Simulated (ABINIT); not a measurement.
**BiN (Fm-3m): from the cell to the phonon bands**

How does BiN (Fm-3m) vibrate, and is this structure a minimum?

Program: ABINIT 10.8.3. Level of theory: DFT PBEsol, scalar-relativistic, plane waves, PseudoDojo stringent norm-conserving pseudopotentials. Results are calculated unless marked as measured.

The structure was built from a prototype and need not be the compound's stable phase.

**1. The starting structure**

Symmetry: Fm-3m, No. 225, cubic system. Conventional cell: a = 4.980 Å, b = 4.980 Å, c = 4.980 Å, α = 90.00°, β = 90.00°, γ = 90.00°. Nearest to Bi lie 6 N at 2.49 Å. N has 6 Bi at 2.49 Å nearest. Farther neighbours and most contacts between anions are not listed.

**2. A probe with smearing**

A first run with smearing and empty bands tells whether the crystal has a gap, which decides between fixed occupations and smearing later on.

The input, probe.abi:

```
# ground state
tolvrs 1.0d-08
prtden 1
prtwf 1

# basis, mesh and filling
ecut 38.0
ngkpt 6 6 6
nshiftk 1
shiftk 0.0 0.0 0.0
istwfk *1
occopt 7
tsmear 0.005
nband 21
nstep 100
diemac 9.0
prtebands 0
prtgsr 0
useylm 1

# cell and atoms
acell 6.654466023 6.654466023 6.654466023
rprim 
    0.0 0.7071067812 0.7071067812
    0.7071067812 0.0 0.7071067812
    0.7071067812 0.7071067812 0.0
ntypat 2
znucl 83 7
natom 2
typat 1 2
xred 
    0.0 0.0 0.0
    0.5 0.5 0.5
pp_dirpath "./pseudo"
pseudos "Bi.upf, N.upf"
```

Run with:

```sh
> OMP_NUM_THREADS=1 mpirun -n 4 abinit probe.abi > probe.log
```

Numbers of over 12 decimals in the logs are rounded to 6 here.

probe.abo, the main output file:

```text
[banners, grids, parts of the stress and lines that vanish by symmetry left out]
- input  file    -> probe.abi
- output file    -> probe.abo
- root for input  files -> probei
[...]
Symmetries : space group Fm -3 m (#225); Bravais cF (face-center cubic)
[...]
mpw =        2357          nfft =       64000          nkpt =          16
[...]
== DATASET  1 ==================================================================
[...]
cutoff_energies: {ecut:  38.0, pawecutdg:  -1.0, }
[...]
ETOT  1  -242.08299011182    -2.421E+02 9.716E-02 1.094E+03
 ETOT  2  -241.83184389145     2.511E-01 1.635E-02 2.791E+03
 ETOT  3  -242.33270115576    -5.009E-01 9.431E-03 2.203E+00
 ETOT  4  -242.33320200175    -5.008E-04 1.147E-03 2.523E-01
 ETOT  5  -242.33312303335     7.897E-05 9.653E-04 4.391E-01
[...]
ETOT  9  -242.33322838143    -6.201E-10 3.389E-05 8.350E-08
 ETOT 10  -242.33322838143    -3.098E-12 6.003E-06 1.303E-10
 At SCF step   10       vres2   =  1.30E-10 < tolvrs=  1.00E-08 =>converged.
[...]
sigma(1 1)= -2.94924816E-04  sigma(3 2)=  0.00000000E+00
  sigma(2 2)= -2.94924816E-04  sigma(3 1)=  0.00000000E+00
  sigma(3 3)= -2.94924816E-04  sigma(2 1)=  0.00000000E+00
[...]
convergence: {deltae: -3.098E-12, res2:  1.303E-10, residm:  6.003E-06, diffor: null, }
etotal    :  -2.42333228E+02
[...]
sigma(1 1)= -2.94924816E-04  sigma(3 2)=  0.00000000E+00
  sigma(2 2)= -2.94924816E-04  sigma(3 1)=  0.00000000E+00
  sigma(3 3)= -2.94924816E-04  sigma(2 1)=  0.00000000E+00
[...]
- sigma(1 1)= -8.67698765E+00  sigma(3 2)=  0.00000000E+00
- sigma(2 2)= -8.67698765E+00  sigma(3 1)=  0.00000000E+00
- sigma(3 3)= -8.67698765E+00  sigma(2 1)=  0.00000000E+00
[...]
fcart     -0.0000000000E+00 -0.0000000000E+00 -0.0000000000E+00
           strten     -2.9492481588E-04 -2.9492481588E-04 -2.9492481588E-04
================================================================================

[key lines of the parts left out:]
pressure_GPa:   8.6770E+00
```

Wall time 9.8 s (4 MPI ranks of Arm Neoverse V1, shared host).

This step gave:

```
volume per atom   : 15.44 Å³
pressure          : 8.677 GPa
gap on the k-mesh : 1.049 eV
```

A gap of 1.0 eV opens on this mesh, so the crystal is taken as an insulator; the printed pressure holds the stress of the finite basis too.

**3. Rough relaxation**

The typed start is rough, so a first relaxation with smearing and loose thresholds takes it towards rest cheaply.

The input, prerelax.abi:

```
# relaxation
ionmov 2
optcell 2
dilatmx 1.15
chkdilatmx 0
ntime 40
tolmxf 3.0d-04
tolvrs 1.0d-10
prtwf 0
prtden 0
chksymtnons 0

# basis, mesh and filling
ecut 38.0
ecutsm 3.0
ngkpt 6 6 6
nshiftk 1
shiftk 0.0 0.0 0.0
istwfk *1
occopt 7
tsmear 0.005
nband 21
nstep 100
diemac 9.0
prtebands 0
prtgsr 0
useylm 1

# cell and atoms
acell 6.654466023 6.654466023 6.654466023
rprim 
    0.0 0.7071067812 0.7071067812
    0.7071067812 0.0 0.7071067812
    0.7071067812 0.7071067812 0.0
ntypat 2
znucl 83 7
natom 2
typat 1 2
xred 
    0.0 0.0 0.0
    0.5 0.5 0.5
pp_dirpath "./pseudo"
pseudos "Bi.upf, N.upf"
```

Run with:

```sh
> OMP_NUM_THREADS=1 mpirun -n 4 abinit prerelax.abi > prerelax.log
```

prerelax.abo, the main output file:

```text
[banners, grids, parts of the stress and lines that vanish by symmetry left out]
- input  file    -> prerelax.abi
- output file    -> prerelax.abo
- root for input  files -> prerelaxi
[...]
Symmetries : space group Fm -3 m (#225); Bravais cF (face-center cubic)
[...]
mpw =        3582          nfft =       91125          nkpt =          16
[...]
== DATASET  1 ==================================================================
[...]
cutoff_energies: {ecut:  38.0, pawecutdg:  -1.0, }
[...]
ETOT  1  -242.08584746528    -2.421E+02 8.980E-02 1.565E+03
 ETOT  2  -241.82728379982     2.586E-01 1.273E-02 4.010E+03
 ETOT  3  -242.33236424071    -5.051E-01 9.485E-03 3.009E+00
 ETOT  4  -242.33291506077    -5.508E-04 2.986E-03 3.265E-01
 ETOT  5  -242.33283180108     8.326E-05 8.883E-04 6.472E-01
[...]
At SCF step   11       vres2   =  2.20E-11 < tolvrs=  1.00E-10 =>converged.
[...]
ETOT  8  -242.33477530356    -4.263E-12 1.002E-05 3.498E-12
 At SCF step    8       vres2   =  3.50E-12 < tolvrs=  1.00E-10 =>converged.
[...]
sigma(1 1)= -4.57620057E-07  sigma(3 2)=  0.00000000E+00
  sigma(2 2)= -4.57620057E-07  sigma(3 1)=  0.00000000E+00
  sigma(3 3)= -4.57620057E-07  sigma(2 1)=  0.00000000E+00
[...]
convergence: {deltae: -4.263E-12, res2:  3.498E-12, residm:  1.002E-05, diffor: null, }
etotal    :  -2.42334775E+02
[...]
At Broyd/MD step   4, gradients are converged :
[...]
sigma(1 1)= -4.57620057E-07  sigma(3 2)=  0.00000000E+00
  sigma(2 2)= -4.57620057E-07  sigma(3 1)=  0.00000000E+00
  sigma(3 3)= -4.57620057E-07  sigma(2 1)=  0.00000000E+00
[...]
- sigma(1 1)= -1.34636469E-02  sigma(3 2)=  0.00000000E+00
- sigma(2 2)= -1.34636469E-02  sigma(3 1)=  0.00000000E+00
- sigma(3 3)= -1.34636469E-02  sigma(2 1)=  0.00000000E+00
[...]
fcart     -0.0000000000E+00 -0.0000000000E+00 -0.0000000000E+00
           strten     -4.5762005741E-07 -4.5762005741E-07 -4.5762005740E-07
================================================================================

[key lines of the parts left out:]
pressure_GPa:   1.3464E-02
Total energy (etotal) [Ha]= -2.42334775303558E+02
```

It took 50 s on 4 MPI ranks; 3.3 min of CPU time.

The steps of the relaxation:

| step | energy less that of the first step (eV) | largest force (eV/Å) | volume (Å³) |
| --- | --- | --- | --- |
| 1 | 0.0000 | 0.0000 | 30.88 |
| 2 | -0.0368 | 0.0000 | 31.75 |
| 3 | -0.0499 | 0.0000 | 32.65 |
| 4 | -0.0499 | 0.0000 | 32.72 |

| conventional cell, symmetrised | before | after | change |
| --- | --- | --- | --- |
| a (Å) | 4.980 | 5.077 | +1.9 % |
| b (Å) | 4.980 | 5.077 | +1.9 % |
| c (Å) | 4.980 | 5.077 | +1.9 % |
| volume (Å³/atom) | 15.44 | 16.36 | +6.0 % |

Final coordinates:

```xyz
2
Lattice="0.0000 2.5385 2.5385 2.5385 0.0000 2.5385 2.5385 2.5385 0.0000" Properties=species:S:1:pos:R:3 pbc="T T T"
Bi    0.0000    0.0000    0.0000
N     2.5385    2.5385    2.5385
```

Read from the output:

```
volume per atom   : 16.36 Å³
pressure          : 0.01346 GPa
gap on the k-mesh : 1.064 eV
```

The volume changes by +6.0 % in this run and stands +6.0 % from the first cell.

**4. Relaxing the cell and atoms**

The harmonic expansion needs vanishing forces, and a free crystal bears no stress, so cell and atoms are brought to rest. Stress is more sensitive to the basis than forces are: the last 3 Ha under the cutoff are smoothed with ecutsm, and the cutoff is raised above that of the later runs.

The input, relax.abi:

```
# relaxation
ionmov 2
optcell 2
dilatmx 1.08
ntime 40
tolmxf 1.0d-05
tolvrs 1.0d-14
prtwf 0
prtden 0
chksymtnons 0

# basis, mesh and filling
ecut 47.0
ecutsm 3.0
ngkpt 6 6 6
nshiftk 1
shiftk 0.0 0.0 0.0
istwfk *1
occopt 1
nband 14
nstep 100
diemac 9.0
prtebands 0
prtgsr 0
useylm 1

# cell and atoms
acell 6.78415567 6.78415567 6.78415567
rprim 
    0.0 0.7071067812 0.7071067812
    0.7071067812 0.0 0.7071067812
    0.7071067812 0.7071067812 0.0
ntypat 2
znucl 83 7
natom 2
typat 1 2
xred 
    0.0 0.0 0.0
    0.5 0.5 0.5
pp_dirpath "./pseudo"
pseudos "Bi.upf, N.upf"
```

Run with:

```sh
> OMP_NUM_THREADS=1 mpirun -n 4 abinit relax.abi > relax.log
```

relax.abo, the main output file:

```text
[banners, grids, parts of the stress and lines that vanish by symmetry left out]
- input  file    -> relax.abi
- output file    -> relax.abo
- root for input  files -> relaxi
[...]
Symmetries : space group Fm -3 m (#225); Bravais cF (face-center cubic)
[...]
mpw =        4314          nfft =      110592          nkpt =          16
[...]
== DATASET  1 ==================================================================
[...]
cutoff_energies: {ecut:  47.0, pawecutdg:  -1.0, }
[...]
ETOT  1  -241.80739321130    -2.418E+02 2.918E-01 5.568E+02
 ETOT  2  -242.28387923539    -4.765E-01 2.890E-02 3.871E+02
 ETOT  3  -242.32357543937    -3.970E-02 2.074E-03 1.137E+02
 ETOT  4  -242.33293357421    -9.358E-03 2.314E-04 2.246E+01
 ETOT  5  -242.33410840913    -1.175E-03 1.910E-04 1.166E+01
[...]
At SCF step   29       vres2   =  5.42E-15 < tolvrs=  1.00E-14 =>converged.
[...]
sigma(1 1)= -5.72352385E-07  sigma(3 2)=  0.00000000E+00
  sigma(2 2)= -5.72352385E-07  sigma(3 1)=  0.00000000E+00
  sigma(3 3)= -5.72352385E-07  sigma(2 1)=  0.00000000E+00
[...]
convergence: {deltae: -9.237E-12, res2:  5.416E-15, residm:  1.394E-17, diffor: null, }
etotal    :  -2.42335277E+02
[...]
ETOT  1  -242.33527659821    -2.423E+02 1.926E-10 1.754E-03
[...]
At SCF step   13       vres2   =  1.42E-15 < tolvrs=  1.00E-14 =>converged.
[...]
sigma(1 1)= -3.29560178E-07  sigma(3 2)=  0.00000000E+00
  sigma(2 2)= -3.29560178E-07  sigma(3 1)=  0.00000000E+00
  sigma(3 3)= -3.29560178E-07  sigma(2 1)=  0.00000000E+00
[...]
convergence: {deltae:  2.217E-12, res2:  1.423E-15, residm:  1.608E-15, diffor: null, }
etotal    :  -2.42335277E+02
[...]
ETOT  1  -242.33527651116    -2.423E+02 3.546E-10 3.232E-03
[...]
ETOT 12  -242.33527670662     1.526E-11 4.390E-15 1.018E-12
 ETOT 13  -242.33527670663    -1.054E-11 2.951E-15 6.302E-15
 At SCF step   13       vres2   =  6.30E-15 < tolvrs=  1.00E-14 =>converged.
[...]
sigma(1 1)= -5.77249047E-11  sigma(3 2)=  0.00000000E+00
  sigma(2 2)= -5.77249047E-11  sigma(3 1)=  0.00000000E+00
  sigma(3 3)= -5.77248874E-11  sigma(2 1)=  0.00000000E+00
[...]
convergence: {deltae: -1.054E-11, res2:  6.302E-15, residm:  2.951E-15, diffor: null, }
etotal    :  -2.42335277E+02
[...]
At Broyd/MD step   3, gradients are converged :
[...]
sigma(1 1)= -5.77249047E-11  sigma(3 2)=  0.00000000E+00
  sigma(2 2)= -5.77249047E-11  sigma(3 1)=  0.00000000E+00
  sigma(3 3)= -5.77248874E-11  sigma(2 1)=  0.00000000E+00
[...]
- sigma(1 1)= -1.69832533E-06  sigma(3 2)=  0.00000000E+00
- sigma(2 2)= -1.69832533E-06  sigma(3 1)=  0.00000000E+00
- sigma(3 3)= -1.69832482E-06  sigma(2 1)=  0.00000000E+00
[...]
fcart     -0.0000000000E+00 -0.0000000000E+00 -0.0000000000E+00
           strten     -5.7724904717E-11 -5.7724904717E-11 -5.7724887370E-11
================================================================================

[key lines of the parts left out:]
pressure_GPa:   1.6983E-06
Total energy (etotal) [Ha]= -2.42335276706635E+02
```

Wall time 45 s (4 MPI ranks).

Little changed from the start: no atom moved by 0.005 Å and no cell edge by 0.1 %.

Numbers from this step:

```
pressure : 1.70e-6 GPa
```

The volume changes by +0.0 % in this run and stands +6.0 % from the first cell.

**5. Ground state**

First-order wavefunctions inherit every error of the ground state, hence the very tight tolvrs.

The input, gs.abi:

```
# ground state
tolvrs 1.0d-16
prtden 1
prtwf 1

# basis, mesh and filling
ecut 38.0
ngkpt 8 8 8
nshiftk 1
shiftk 0.0 0.0 0.0
istwfk *1
occopt 1
nband 14
nstep 100
diemac 9.0
prtebands 0
prtgsr 0
useylm 1

# cell and atoms
acell 6.784430295 6.784430295 6.784430295
rprim 
    0.0 0.7071067812 0.7071067812
    0.7071067812 0.0 0.7071067812
    0.7071067812 0.7071067812 0.0
ntypat 2
znucl 83 7
natom 2
typat 1 2
xred 
    0.0 0.0 0.0
    0.5 0.5 0.5
pp_dirpath "./pseudo"
pseudos "Bi.upf, N.upf"
```

Run with:

```sh
> OMP_NUM_THREADS=1 mpirun -n 4 abinit gs.abi > gs.log
```

gs.abo, the main output file:

```text
[banners, grids, parts of the stress and lines that vanish by symmetry left out]
- input  file    -> gs.abi
- output file    -> gs.abo
- root for input  files -> gsi
[...]
Symmetries : space group Fm -3 m (#225); Bravais cF (face-center cubic)
[...]
mpw =        2501          nfft =       64000          nkpt =          29
[...]
== DATASET  1 ==================================================================
[...]
cutoff_energies: {ecut:  38.0, pawecutdg:  -1.0, }
[...]
ETOT  1  -241.88804615739    -2.419E+02 3.084E-01 2.481E+02
 ETOT  2  -242.31241165874    -4.244E-01 7.946E-03 8.337E+01
 ETOT  3  -242.32345092105    -1.104E-02 2.018E-03 5.505E+01
 ETOT  4  -242.33273253807    -9.282E-03 7.078E-04 3.740E+00
 ETOT  5  -242.33230607639     4.265E-04 3.342E-04 6.828E+00
[...]
ETOT 41  -242.33358443235    -1.006E-11 8.181E-15 4.313E-15
 ETOT 42  -242.33358443235    -4.832E-13 5.973E-15 4.619E-17
 At SCF step   42       vres2   =  4.62E-17 < tolvrs=  1.00E-16 =>converged.
[...]
sigma(1 1)=  3.21710953E-06  sigma(3 2)=  0.00000000E+00
  sigma(2 2)=  3.21710953E-06  sigma(3 1)=  0.00000000E+00
  sigma(3 3)=  3.21710953E-06  sigma(2 1)=  0.00000000E+00
[...]
convergence: {deltae: -4.832E-13, res2:  4.619E-17, residm:  5.973E-15, diffor: null, }
etotal    :  -2.42333584E+02
[...]
sigma(1 1)=  3.21710953E-06  sigma(3 2)=  0.00000000E+00
  sigma(2 2)=  3.21710953E-06  sigma(3 1)=  0.00000000E+00
  sigma(3 3)=  3.21710953E-06  sigma(2 1)=  0.00000000E+00
[...]
- sigma(1 1)=  9.46506303E-02  sigma(3 2)=  0.00000000E+00
- sigma(2 2)=  9.46506303E-02  sigma(3 1)=  0.00000000E+00
- sigma(3 3)=  9.46506303E-02  sigma(2 1)=  0.00000000E+00
[...]
fcart     -0.0000000000E+00 -0.0000000000E+00 -0.0000000000E+00
           strten      3.2171095346E-06  3.2171095346E-06  3.2171095346E-06
================================================================================

[key lines of the parts left out:]
pressure_GPa:  -9.4651E-02
```

Elapsed: 41 s, on 4 MPI ranks.

Read from the output:

| Quantity | Value |
| --- | --- |
| pressure | -0.09465 GPa |

The cell stands at -0.095 GPa, close enough for phonons.

**6. Empty bands**

Empty bands on the ground state's density check that the gap assumed so far is there in this cell.

The input, gap.abi:

```
# empty bands on the ground state's density
iscf -2
getden_filepath "gso_DEN"
tolwfr 1.0d-12
nbdbuf 2
prtwf 0

# basis, mesh and filling
ecut 38.0
ngkpt 8 8 8
nshiftk 1
shiftk 0.0 0.0 0.0
istwfk *1
occopt 1
nband 18
nstep 100
diemac 9.0
prtebands 0
prtgsr 0
useylm 1

# cell and atoms
acell 6.784430295 6.784430295 6.784430295
rprim 
    0.0 0.7071067812 0.7071067812
    0.7071067812 0.0 0.7071067812
    0.7071067812 0.7071067812 0.0
ntypat 2
znucl 83 7
natom 2
typat 1 2
xred 
    0.0 0.0 0.0
    0.5 0.5 0.5
pp_dirpath "./pseudo"
pseudos "Bi.upf, N.upf"
```

Run with:

```sh
> OMP_NUM_THREADS=1 mpirun -n 4 abinit gap.abi > gap.log
```

gap.abo, the main output file:

```text
[banners, grids, parts of the stress and lines that vanish by symmetry left out]
- input  file    -> gap.abi
- output file    -> gap.abo
- root for input  files -> gapi
[...]
Symmetries : space group Fm -3 m (#225); Bravais cF (face-center cubic)
[...]
mpw =        2501          nfft =       64000          nkpt =          29
[...]
== DATASET  1 ==================================================================
[...]
cutoff_energies: {ecut:  38.0, pawecutdg:  -1.0, }
[...]
-outvars: echo values of variables after computation
            acell      6.7844302950E+00  6.7844302950E+00  6.7844302950E+00 Bohr
================================================================================
```

It took 8.7 s on 4 MPI ranks; 34 s of CPU time.

Numbers from this step:

| Quantity | Value |
| --- | --- |
| gap on the k-mesh | 0.4944 eV |

In this cell the gap on the mesh is 0.49 eV, direct, so fixed occupations hold.

(Continued in part 2 of 6.)

[Host names and launcher messages were left out of these logs when they were recorded.]

[Logs are printed without paths, hosts, clocks, repeated set-up lines and the standing remarks that a program may print on its own settings, such as how far it seeks lower states.]

[Hosts, paths, dates, database ids (printed as entryN), source tags and the programs' standing remarks are cut or masked in the printed files.]
